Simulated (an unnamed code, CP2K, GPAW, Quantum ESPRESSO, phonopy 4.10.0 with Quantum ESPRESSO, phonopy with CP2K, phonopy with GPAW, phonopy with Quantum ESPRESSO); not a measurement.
# CaSc (Pm-3m): frozen phonons in the unit cell

Is this structure of CaSc (Pm-3m) stable at the zone centre, and do the programs agree?

Main program and level: Quantum ESPRESSO 7.5; DFT PBEsol, scalar-relativistic, plane waves, PseudoDojo norm-conserving pseudopotentials (first level).

The structure was built from a prototype and need not be the compound's stable phase.

## 1. Set-up

The structure is cubic, space group Pm-3m (No. 221). Conventional cell: a = 3.993 Å, b = 3.993 Å, c = 3.993 Å, α = 90.00°, β = 90.00°, γ = 90.00°. Nearest to Ca lie 8 Sc at 3.46 Å. Nearest to Sc lie 8 Ca at 3.46 Å. Farther neighbours are not listed.

## 2. A probe with smearing

A cheap run with smearing and empty bands tells whether the crystal has a gap, which sets the smearing width and the k meshes later on.

This step: DFT PBEsol, scalar-relativistic, plane waves, PAW; PAW set soft_1 (unnamed code).

input.yaml

```yaml
crystal:
  lattice:
    - [3.992695, 0.0, 0.0]
    - [0.0, 3.992695, 0.0]
    - [0.0, 0.0, 3.992695]
  atoms:
    - { symbol: Ca, position: [0.0, 0.0, 0.0] }
    - { symbol: Sc, position: [0.5, 0.5, 0.5] }
kpoints:
  mp_grid: { grid: [4, 4, 4] }
hamiltonian:
  xc: pbesol
  pseudopotentials: { kind: paw, paw: { folder: soft_1 }, xc_functional: pbe }
scf:
  occupations: { method: gaussian, width: 0.1 }
output:
  forces: true
  stress: true
  eigenvalues: true
```

On the command line:

```console
$ dft run input.yaml --threads 4 --pin off --max-ram 9216MiB --backend cpu --events-out ev --progress --plain --runs-dir out
```

Numbers of over 12 decimals in the logs are rounded to 6 here.

Output:

```text
Engine: dft, aarch64-unknown-linux-gnu
Pseudopotentials: kind: paw
Pseudopotential: Ca, paw, valence charge 10, recommended cutoff 420 eV (normal), soft_1/Ca.paw
Pseudopotential: Sc, paw, valence charge 11, recommended cutoff 420 eV (normal), soft_1/Sc.paw
Functional definition: PBEsol
  exchange = pbesol_x
  correlation = pbesol_c
Crystal: 2 atoms, lattice volume = 63.650 Å³
Basis set: ecut = 420 eV, 1237 PW (Γ), exchange–correlation on 54×54×54 points (8 copies of the dense FFT grid, shifted against one another)
Bands: 15, of which v1, the nominal top of the filled ones, is band 11 counted from 1 (10 counted from 0)
Symmetry: 48 space group operations
Space group: Pm-3m (ITA 221), of the structure as read, at distance tolerance 4.0e-5 Å
k-points: 10 of 64
Non-local potential: Ca, projectors of the file, l = 0: 3, l = 1: 2, l = 2: 2
Non-local potential: Sc, projectors of the file, l = 0: 3, l = 1: 2, l = 2: 3, l = 3: 1
[...]
E_ewald      = -1448.853945
  E_core_change = 0.247820  (= ΣΔE_core)
  E_smearing   = -0.012160  (= −TS)
  E_closure    = 0.000000  (closes the sum)
  Σ components = -3904.498382   (vs F -3904.498382, Δ=0.00e0)
--- Forces (eV/Å), atoms counted from 1 ---
  atom   1  Ca     0.00000000     0.00000000    -0.00000000
  atom   2  Sc     0.00000000    -0.00000000     0.00000000
  max |Σ_I F_I| component: 2.54e-29 eV/Å
--- Stress (GPa, compression-positive) ---
       -1.707056       0.000000       0.000000
        0.000000      -1.707056       0.000000
        0.000000       0.000000      -1.707056
  P = ⅓ Tr σ = -1.7071 GPa (-17.071 kbar)
--- Band table (eV; the first three rows and the last of 10) ---
  k-point 0: bands = [... 7 lower, -15.1323, 2.2157, 6.1840, 6.1840, 8.2493, 8.2493, 8.2493, 10.0831]
  k-point 1: bands = [... 7 lower, -15.1304, 2.8940, 6.0898, 6.5413, 8.0708, 8.0708, 8.3953, 9.4893]
  k-point 2: bands = [... 7 lower, -15.1285, 4.4948, 4.7807, 7.1179, 7.9067, 7.9067, 8.5658, 8.6783]
  k-point 9: bands = [... 7 lower, -15.1884, 6.6699, 6.6699, 6.6699, 7.1508, 7.1508, 7.1508, 9.0126]
[key lines of the parts left out:]
SCF converged after 7 iterations
Free energy (F): -3904.498382 eV
Fermi energy:    6.811755 eV
```

The job ended after 0.46 s (4 threads of Arm Neoverse V1, shared host; peak memory 0.3 GiB; 1.2 s of CPU time).

Worked out from the results:

- pressure: -1.707 GPa
- volume per atom: 31.82 Å³
- gap on the k-mesh: 0 eV

No gap opens on this mesh, so smearing is kept; the start stands at -1.7 GPa.

## 3. Relaxing the cell, Quantum ESPRESSO PBEsol

A level has its own equilibrium cell, which is sought here; levels that aren't relaxed below take the first one's cell. Plane waves with PseudoDojo NC potentials: the basis doesn't move with the atoms and converges with the cutoff.

This step: DFT PBEsol, scalar-relativistic, plane waves, PseudoDojo norm-conserving pseudopotentials (Quantum ESPRESSO 7.5).

relax.py

```python
import os
import numpy as np
from ase.io import read, write
from ase.calculators.espresso import Espresso, EspressoProfile
from ase.constraints import FixSymmetry
from ase.optimize import BFGS
from ase.filters import FrechetCellFilter

def calculator(label):
    return Espresso(profile=EspressoProfile(command='mpirun -n 4 pw.x -nk 4', pseudo_dir=os.path.abspath('pseudo')), directory=label,
                    pseudopotentials={'Ca': 'Ca.upf', 'Sc': 'Sc.upf'}, kpts=(10, 10, 10),
                    input_data=dict(ecutwfc=81.0, ecutrho=324.0, occupations='smearing', smearing='fd', degauss=0.00735, conv_thr=1e-10,
                                    mixing_beta=0.7, electron_maxstep=200, tprnfor=True, tstress=True, disk_io='none'))

atoms = read('POSCAR')
atoms.set_constraint(FixSymmetry(atoms, symprec=1e-3))
atoms.calc = calculator('relax')
opt = BFGS(FrechetCellFilter(atoms), trajectory='relax.traj')
if not opt.run(fmax=0.002, steps=80):
    raise RuntimeError('relaxation not converged')
print('cell', atoms.cell.cellpar().round(4), 'volume per atom', round(atoms.get_volume() / len(atoms), 4))
```

POSCAR

```
Ca Sc
 1.0000000000000000
     3.9926949999999999    0.0000000000000000    0.0000000000000000
     0.0000000000000000    3.9926949999999999    0.0000000000000000
     0.0000000000000000    0.0000000000000000    3.9926949999999999
 Ca  Sc 
   1   1
Direct
  0.0000000000000000  0.0000000000000000  0.0000000000000000
  0.5000000000000000  0.5000000000000000  0.5000000000000000
```

On the command line:

```console
$ python relax.py
```

Output:

```text
[clock times left out]
Step          Energy          fmax
BFGS:    0    -2365.979181        0.266081
BFGS:    1    -2365.982029        0.235368
BFGS:    2    -2365.991892        0.009734
BFGS:    3    -2365.991913        0.000306
cell [ 3.9298  3.9298  3.9298 90.     90.     90.    ] volume per atom 30.3437
```

Relaxation path:

```tsv
step	energy less that of the first step (eV)	volume (Å³)
1	0.0000	63.65
2	-0.0028	63.29
3	-0.0127	60.58
4	-0.0127	60.69
```

```tsv
conventional cell, symmetrised	before	after	change
a (Å)	3.993	3.930	-1.6 %
b (Å)	3.993	3.930	-1.6 %
c (Å)	3.993	3.930	-1.6 %
volume (Å³/atom)	31.82	30.34	-4.7 %
```

Final coordinates:

```
CELL_PARAMETERS angstrom
3.92976 0.00000 0.00000
0.00000 3.92976 0.00000
0.00000 0.00000 3.92976
ATOMIC_POSITIONS crystal
Ca 0.00000 0.00000 0.00000
Sc 0.50000 0.50000 0.50000
```

Numbers from this step:

- volume per atom: 30.34 Å³

The cutoff is raised for this step, since the stress converges more slowly than the forces and a low one would shrink the cell.

## 4. Displaced cells, Quantum ESPRESSO PBEsol (own cell)

At the zone centre all cells move alike, so single atoms of the unit cell are moved, by 0.03 Å along the few directions that symmetry leaves unlike.

forces.py

```python
import os
import numpy as np
from ase.io import read, write
from ase.calculators.espresso import Espresso, EspressoProfile
from glob import glob

def calculator(label):
    return Espresso(profile=EspressoProfile(command='mpirun -n 4 pw.x -nk 4', pseudo_dir=os.path.abspath('pseudo')), directory=label,
                    pseudopotentials={'Ca': 'Ca.upf', 'Sc': 'Sc.upf'}, kpts=(10, 10, 10),
                    input_data=dict(ecutwfc=70.0, ecutrho=280.0, occupations='smearing', smearing='fd', degauss=0.00735, conv_thr=1e-10,
                                    mixing_beta=0.7, electron_maxstep=200, tprnfor=True, tstress=False, disk_io='none'))

forces = []
for name in sorted(glob('POSCAR-*')):
    atoms = read(name, format='vasp')
    atoms.calc = calculator(name.replace('POSCAR', 'disp'))
    forces.append(atoms.get_forces())
    print(name, 'energy', round(atoms.get_potential_energy(), 6), 'eV  largest force', round(float(abs(forces[-1]).max()), 5), 'eV/A', flush=True)
np.save('forces.npy', np.array(forces))
```

POSCAR

```
Ca Sc
 1.0000000000000000
     3.9297624000000018    0.0000000000000000    0.0000000000000000
     0.0000000000000000    3.9297624000000018    0.0000000000000000
     0.0000000000000000    0.0000000000000000    3.9297624000000018
 Ca  Sc 
   1   1
Direct
  0.0000000000000000  0.0000000000000000  0.0000000000000000
  0.5000000000000000  0.5000000000000000  0.5000000000000000
```

displace.py

```python
import phonopy
from phonopy.interface.calculator import read_crystal_structure, write_supercells_with_displacements

cell, info = read_crystal_structure('POSCAR', interface_mode='vasp')
ph = phonopy.Phonopy(cell, supercell_matrix=[1, 1, 1], primitive_matrix='P')
ph.generate_displacements(distance=0.03)
write_supercells_with_displacements('vasp', ph.supercell, ph.supercells_with_displacements)
ph.save('phonopy_disp.yaml')
print(len(ph.supercells_with_displacements), 'displaced supercells of', len(ph.supercell), 'atoms')
```

On the command line:

```console
$ python displace.py
$ python forces.py
```

Output:

```text
POSCAR-001 energy -2365.986751 eV  largest force 0.09522 eV/A
POSCAR-002 energy -2365.986751 eV  largest force 0.09521 eV/A
```

The largest force component is 0.095 eV/Å.

## 5. From forces to phonons, Quantum ESPRESSO PBEsol (own cell)

Forces over shifts give the constants, symmetry fills in the rest, and the drift of the forces is removed so that the acoustic modes vanish at Γ.

phonons.py

```python
import numpy as np
import phonopy

ph = phonopy.load('phonopy_disp.yaml', produce_fc=False, is_nac=False)
f = np.load('forces.npy')
ph.forces = f - f.mean(axis=1, keepdims=True)
ph.produce_force_constants()
ph.symmetrize_force_constants()
ph.run_qpoints([[0, 0, 0]])
print('THz', np.round(ph.qpoints.frequencies[0], 3))
ph.set_irreps([0, 0, 0], degeneracy_tolerance=0.05)
ph.show_irreps()
```

On the command line:

```console
$ python phonons.py
```

Output:

```text
THz [-0.    0.    0.    6.05  6.05  6.05]

-------------------------------
  Irreducible representations
-------------------------------
q-point: [0. 0. 0.]
Point group: m-3m
Point group at q-point: m-3m

Original rotation matrices:

     1         2         3         4         5         6
 --------  --------  --------  --------  --------  --------
  1  0  0  -1  0  0   0 -1  0   0  1  0  -1  0  0   1  0  0
  0  1  0   0 -1  0   1  0  0  -1  0  0   0 -1  0   0  1  0
  0  0  1   0  0 -1   0  0  1   0  0 -1   0  0  1   0  0 -1

     7         8         9        10        11        12
 --------  --------  --------  --------  --------  --------
  0  1  0   0 -1  0   1  0  0  -1  0  0   0 -1  0   0  1  0
 -1  0  0   1  0  0   0 -1  0   0  1  0  -1  0  0   1  0  0
  0  0  1   0  0 -1   0  0 -1   0  0  1   0  0 -1   0  0  1

    13        14        15        16        17        18
 --------  --------  --------  --------  --------  --------
 -1  0  0   1  0  0   0  1  0   0 -1  0   0  0  1   0  0 -1
  0  1  0   0 -1  0   1  0  0  -1  0  0   1  0  0  -1  0  0
  0  0 -1   0  0  1   0  0 -1   0  0  1   0  1  0   0 -1  0

    19        20        21        22        23        24
 --------  --------  --------  --------  --------  --------
  0  0  1   0  0 -1   0  0  1   0  0 -1   0  0  1   0  0 -1
  0 -1  0   0  1  0  -1  0  0   1  0  0   0  1  0   0 -1  0
  1  0  0  -1  0  0   0 -1  0   0  1  0  -1  0  0   1  0  0

    25        26        27        28        29        30
 --------  --------  --------  --------  --------  --------
  0  0 -1   0  0  1   0  0 -1   0  0  1   0  0 -1   0  0  1
  1  0  0  -1  0  0   0 -1  0   0  1  0  -1  0  0   1  0  0
  0 -1  0   0  1  0  -1  0  0   1  0  0   0  1  0   0 -1  0

    31        32        33        34        35        36
 --------  --------  --------  --------  --------  --------
  0  0 -1   0  0  1   0  1  0   0 -1  0   1  0  0  -1  0  0
[...]
37        38        39        40        41        42
 --------  --------  --------  --------  --------  --------
[...]
43        44        45        46        47        48
 --------  --------  --------  --------  --------  --------
[...]
Transformation matrix:

 1.000  0.000  0.000
 0.000  1.000  0.000
 0.000  0.000  1.000

Rotation matrices after transformation matrix:

     E         i        C4        S4       C4^2       sgh
 --------  --------  --------  --------  --------  --------
[...]
C4        S4       C4^2       sgh       C2        sgd
 --------  --------  --------  --------  --------  --------
[...]
C4^2       sgh       C2        sgd       C3        S6
 --------  --------  --------  --------  --------  --------
[...]
C2        sgd       C3        S6        C4        S4
 --------  --------  --------  --------  --------  --------
[...]
C3        S6        C2        sgd       C3        S6
 --------  --------  --------  --------  --------  --------
[...]
C4        S4        C3        S6        C4        S4
 --------  --------  --------  --------  --------  --------
[...]
0  1  0   0 -1  0   0  0  1   0  0 -1   0  0  1   0  0 -1
  1  0  0  -1  0  0   1  0  0  -1  0  0   0 -1  0   0  1  0

    C3        S6        C2        sgd       C3        S6
 --------  --------  --------  --------  --------  --------
  0 -1  0   0  1  0  -1  0  0   1  0  0   0 -1  0   0  1  0
  0  0  1   0  0 -1   0  0  1   0  0 -1   0  0 -1   0  0  1
 -1  0  0   1  0  0   0  1  0   0 -1  0   1  0  0  -1  0  0

    C2        sgd       C3        S6        C4        S4
 --------  --------  --------  --------  --------  --------
 -1  0  0   1  0  0   0  1  0   0 -1  0   1  0  0  -1  0  0
  0  0 -1   0  0  1   0  0 -1   0  0  1   0  0 -1   0  0  1
  0 -1  0   0  1  0  -1  0  0   1  0  0   0  1  0   0 -1  0

Character table:

  1 (  -0.000): T1u
    ( 3,   0.0) ( 3, 180.0) ( 1,   0.0) ( 1, 180.0) ( 1, 180.0) ( 1,   0.0)
    ( 1,   0.0) ( 1, 180.0) ( 1, 180.0) ( 1,   0.0) ( 1, 180.0) ( 1,   0.0)
    ( 1, 180.0) ( 1,   0.0) ( 1, 180.0) ( 1,   0.0) ( 0,   0.0) ( 0,   0.0)
    ( 1, 180.0) ( 1,   0.0) ( 0,   0.0) ( 0,   0.0) ( 1,   0.0) ( 1, 180.0)
    ( 0,   0.0) ( 0,   0.0) ( 1, 180.0) ( 1,   0.0) ( 0,   0.0) ( 0,   0.0)
    ( 1,   0.0) ( 1, 180.0) ( 0,   0.0) ( 0,   0.0) ( 1,   0.0) ( 1, 180.0)
    ( 0,   0.0) ( 0,   0.0) ( 1, 180.0) ( 1,   0.0) ( 0,   0.0) ( 0,   0.0)
    ( 1, 180.0) ( 1,   0.0) ( 0,   0.0) ( 0,   0.0) ( 1,   0.0) ( 1, 180.0)

  4 (   6.050): T1u
    ( 3,   0.0) ( 3, 180.0) ( 1,   0.0) ( 1, 180.0) ( 1, 180.0) ( 1,   0.0)
    ( 1,   0.0) ( 1, 180.0) ( 1, 180.0) ( 1,   0.0) ( 1, 180.0) ( 1,   0.0)
    ( 1, 180.0) ( 1,   0.0) ( 1, 180.0) ( 1,   0.0) ( 0,   0.0) ( 0,   0.0)
    ( 1, 180.0) ( 1,   0.0) ( 0,   0.0) ( 0,   0.0) ( 1,   0.0) ( 1, 180.0)
    ( 0,   0.0) ( 0,   0.0) ( 1, 180.0) ( 1,   0.0) ( 0,   0.0) ( 0,   0.0)
    ( 1,   0.0) ( 1, 180.0) ( 0,   0.0) ( 0,   0.0) ( 1,   0.0) ( 1, 180.0)
    ( 0,   0.0) ( 0,   0.0) ( 1, 180.0) ( 1,   0.0) ( 0,   0.0) ( 0,   0.0)
    ( 1, 180.0) ( 1,   0.0) ( 0,   0.0) ( 0,   0.0) ( 1,   0.0) ( 1, 180.0)
```

Numbers from this step:

- highest optical zone-centre mode (no LO-TO term): 201.8 cm⁻¹
- lowest optical zone-centre mode: 201.8 cm⁻¹

No LO-TO term; unit eigenvectors of the mass-weighted matrix. The modes at Γ (shares of kinetic energy by element, %):

```tsv
mode	frequency (cm⁻¹)	symmetry	Ca %	Sc %
1	0.0	T1u	47	53
2	0.0	T1u	47	53
3	0.0	T1u	47	53
4	201.8	T1u	53	47
5	201.8	T1u	53	47
6	201.8	T1u	53	47
```

Displacements in mode 6 (201.8 cm⁻¹), the largest set to 1:
```
Ca1  1.00  0.00  0.00
Sc2 -0.89  0.00  0.00
```

The lowest optical mode at Γ lies at 202 cm⁻¹.

## 6. Forces on displaced atoms, GPAW LDA

Plane waves don't move with the atoms and converge with the cutoff; the PAW setups add fixed atomic parts.

This step: DFT LDA, scalar-relativistic, plane waves, GPAW PAW setups (GPAW 26.7.0).

forces.py

```python
import os
import numpy as np
from ase.io import read, write
from gpaw import GPAW, PW, FermiDirac
from glob import glob
from ase.parallel import parprint, world

def calculator(label):
    return GPAW(mode=PW(500), xc='LDA', kpts={'size': (10, 10, 10), 'gamma': True}, occupations=FermiDirac(0.1),
                convergence={'forces': 1e-4, 'density': 1e-7}, maxiter=200, txt=label + '.txt')

forces = []
for name in sorted(glob('POSCAR-*')):
    atoms = read(name, format='vasp')
    atoms.calc = calculator(name.replace('POSCAR', 'disp'))
    forces.append(atoms.get_forces())
    parprint(name, 'energy', round(atoms.get_potential_energy(), 6), 'eV  largest force', round(float(abs(forces[-1]).max()), 5), 'eV/A', flush=True)
if world.rank == 0:
    np.save('forces.npy', np.array(forces))
```

POSCAR is that of step 4.

displace.py is that of step 4.

On the command line:

```console
$ python displace.py
$ mpirun -n 4 gpaw python forces.py
```

Output:

```text
POSCAR-001 energy -6.890394 eV  largest force 0.08896 eV/A
POSCAR-002 energy -6.890393 eV  largest force 0.08896 eV/A
```

Numbers from this step:

- net force left over, by displaced cell: 0, 0 eV/Å

The largest force component is 0.089 eV/Å.

(Part 1 of 2 ends here.)

[Host names and launcher messages were left out of these logs when they were recorded.]

[Logs are printed without paths, hosts, clocks, repeated set-up lines and the standing remarks that a program may print on its own settings, such as how far it seeks lower states.]

[Hosts, paths, dates, database ids (printed as entryN), source tags and the programs' standing remarks are cut or masked in the printed files.]
